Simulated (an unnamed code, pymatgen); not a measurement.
## Simulating diffraction from CsAu₂

Wanted: positions, intensities and indices of the lines of CsAu2. A made-up structure: cell and coordinates come from a r2SCAN relaxation of a made-up starting structure.

Library: pymatgen 2026.9.24; kinematic powder X-ray diffraction, neutral independent atoms without anomalous dispersion, Lorentz-polarisation factor of an unpolarised beam without monochromator. For the neutron runs: kinematic powder neutron diffraction, constant wavelength, bound coherent scattering lengths of natural elements, Lorentz factor 1/(sin² θ cos θ), nuclear scattering alone.

## Run 1: X-rays of λ = 0.5 Å

Contents of sample.cif:

```cif
data_sample
_cell_length_a 8.57396
_cell_length_b 8.57396
_cell_length_c 8.57396
_cell_angle_alpha 90.0000
_cell_angle_beta 90.0000
_cell_angle_gamma 90.0000
_space_group_name_H-M_alt 'P 1'
_space_group_IT_number 1
loop_
_space_group_symop_operation_xyz
  'x,y,z'
loop_
_atom_site_label
_atom_site_type_symbol
_atom_site_fract_x
_atom_site_fract_y
_atom_site_fract_z
_atom_site_occupancy
  Au1 Au 0.37500 0.12500 0.37500 1
  Au2 Au 0.87500 0.87500 0.12500 1
  Au3 Au 0.62500 0.87500 0.37500 1
  Au4 Au 0.12500 0.12500 0.12500 1
  Au5 Au 0.37500 0.62500 0.87500 1
  Au6 Au 0.87500 0.37500 0.62500 1
  Au7 Au 0.62500 0.37500 0.87500 1
  Au8 Au 0.12500 0.62500 0.62500 1
  Au9 Au 0.87500 0.12500 0.87500 1
  Au10 Au 0.37500 0.87500 0.62500 1
  Au11 Au 0.12500 0.87500 0.87500 1
  Au12 Au 0.62500 0.12500 0.62500 1
  Au13 Au 0.87500 0.62500 0.37500 1
  Au14 Au 0.37500 0.37500 0.12500 1
  Au15 Au 0.12500 0.37500 0.37500 1
  Au16 Au 0.62500 0.62500 0.12500 1
  Cs1 Cs 0.250000 0.750000 0.250000 1
  Cs2 Cs 0.000000 0.000000 0.500000 1
  Cs3 Cs 0.250000 0.250000 0.750000 1
  Cs4 Cs 0.000000 0.500000 0.000000 1
  Cs5 Cs 0.750000 0.750000 0.750000 1
  Cs6 Cs 0.500000 0.000000 0.000000 1
  Cs7 Cs 0.750000 0.250000 0.250000 1
  Cs8 Cs 0.500000 0.500000 0.500000 1
```

File run.py:

```python
from pymatgen.analysis.diffraction.xrd import XRDCalculator
from pymatgen.core import Structure

s = Structure.from_file("sample.cif")
print(s.composition.formula, "|", len(s), "sites | density %.3f g/cm^3" % s.density)
calc = XRDCalculator(wavelength=0.5, debye_waller_factors={"Au": 0.59, "Cs": 0.65})
pat = calc.get_pattern(s, two_theta_range=(2, 30))
print("two_theta,d_spacing,intensity,reflections")
for tt, d, i, hkls in zip(pat.x, pat.d_hkls, pat.y, pat.hkls):
    if i < 0.5:
        continue
    print(f"{tt:.3f},{d:.4f},{i:.2f}," + " ".join("(" + " ".join(map(str, h["hkl"])) + ")x%d" % h["multiplicity"] for h in hkls))
```

```console
$ python run.py
```

```text
Cs8 Au16 | 24 sites | density 11.104 g/cm^3
two_theta,d_spacing,intensity,reflections
5.790,4.9502,20.09,(1 1 1)x8
9.461,3.0314,15.18,(2 2 0)x12
11.099,2.5851,100.00,(3 1 1)x24
11.594,2.4751,55.86,(2 2 2)x8
13.396,2.1435,13.12,(4 0 0)x6
14.604,1.9670,6.72,(3 3 1)x24
16.425,1.7502,6.47,(4 2 2)x24
17.429,1.6501,37.39,(5 1 1)x24 (3 3 3)x8
18.988,1.5157,35.58,(4 4 0)x12
19.867,1.4493,5.39,(5 3 1)x48
21.254,1.3557,2.87,(6 2 0)x24
22.046,1.3075,13.26,(5 3 3)x24
22.304,1.2926,24.36,(6 2 2)x24
23.309,1.2375,3.29,(4 4 4)x8
24.037,1.2006,2.92,(5 5 1)x24 (7 1 1)x24
25.207,1.1457,3.13,(6 4 2)x48
25.884,1.1162,22.72,(5 5 3)x24 (7 3 1)x48
26.979,1.0717,5.40,(8 0 0)x6
27.616,1.0475,0.92,(7 3 3)x24
28.649,1.0105,1.42,(6 6 0)x12 (8 2 2)x24
29.253,0.9900,11.15,(7 5 1)x48 (5 5 5)x8
29.452,0.9835,9.11,(6 6 2)x24
```

Time and hardware: 2.5 s on 4 threads of Intel(R) Xeon(R) Platinum 8259CL CPU @ 2.50GHz (Skylake/Cascade Lake), with other jobs on the host, peak memory 0.16 GiB.

22 lines are printed; the strongest is 311 at 11.10° (d = 2.585 Å).

## Run 2: neutrons of λ = 1.494 Å

Contents of run.py:

```python
from pymatgen.analysis.diffraction.neutron import NDCalculator
from pymatgen.core import Lattice, Structure

s = Structure.from_spacegroup(
    "Fd-3m", Lattice.cubic(8.57396),
    ["Au", "Cs"],
    [[0.375, 0.125, 0.375],
     [0.25, 0.75, 0.25]], tol=1e-3)
print(s.composition.formula, "|", len(s), "sites | density %.3f g/cm^3" % s.density)
calc = NDCalculator(wavelength=1.494, debye_waller_factors={"Au": 0.3, "Cs": 0.23})
pat = calc.get_pattern(s, two_theta_range=(10, 85))
rows = sorted(zip(pat.y, pat.x, pat.d_hkls, pat.hkls), key=lambda r: -r[0])[:25]
print("the strongest lines\n     I   2theta       d  hkl")
for i, tt, d, hkls in rows:
    print("%6.1f %8.3f %7.4f  " % (i, tt, d) + " ".join("(" + " ".join(map(str, h["hkl"])) + ")x%d" % h["multiplicity"] for h in hkls))
```

```console
$ python run.py
```

```text
Cs8 Au16 | 24 sites | density 11.104 g/cm^3
the strongest lines
     I   2theta       d  hkl
 100.0   33.591  2.5851  (3 1 1)x24
  65.8   84.013  1.1162  (5 5 3)x24 (7 3 1)x48
  59.1   59.056  1.5157  (4 4 0)x12
  56.6   53.836  1.6501  (5 1 1)x24 (3 3 3)x8
  54.2   35.132  2.4751  (2 2 2)x8
  48.5   70.608  1.2926  (6 2 2)x24
  28.1   69.684  1.3075  (5 3 3)x24
  15.3   28.532  3.0314  (2 2 0)x12
  13.2   17.359  4.9502  (1 1 1)x8
  12.7   40.791  2.1435  (4 0 0)x6
  10.7   50.532  1.7502  (4 2 2)x24
  10.4   81.382  1.1457  (6 4 2)x48
   7.2   62.053  1.4493  (5 3 1)x48
   6.8   66.874  1.3557  (6 2 0)x24
   6.4   44.638  1.9670  (3 3 1)x24
   6.2   74.258  1.2375  (4 4 4)x8
   5.2   76.953  1.2006  (5 5 1)x24 (7 1 1)x24
```

Run time: 2.8 s on 4 threads of Intel(R) Xeon(R) Platinum 8259CL CPU @ 2.50GHz (Skylake/Cascade Lake) (shared host), peak memory 0.17 GiB.

17 lines are printed; the strongest is 311 at 33.59° (d = 2.585 Å).

**Reading.** The cell of run 1 is cubic, Fd-3m. All indices obey h, k, l all odd or all even, so the lattice is face-centred (F). Further conditions: 0kl: k+l=4n (conditions on zones mark glide planes, those on rows screw axes). Absences alone leave Fd-3 and Fd-3m; intensities must choose among them.

[Logs are printed without paths, hosts, clocks, repeated set-up lines and the standing remarks that a program may print on its own settings, such as how far it seeks lower states.]

[A formula made up here can match a known compound.]
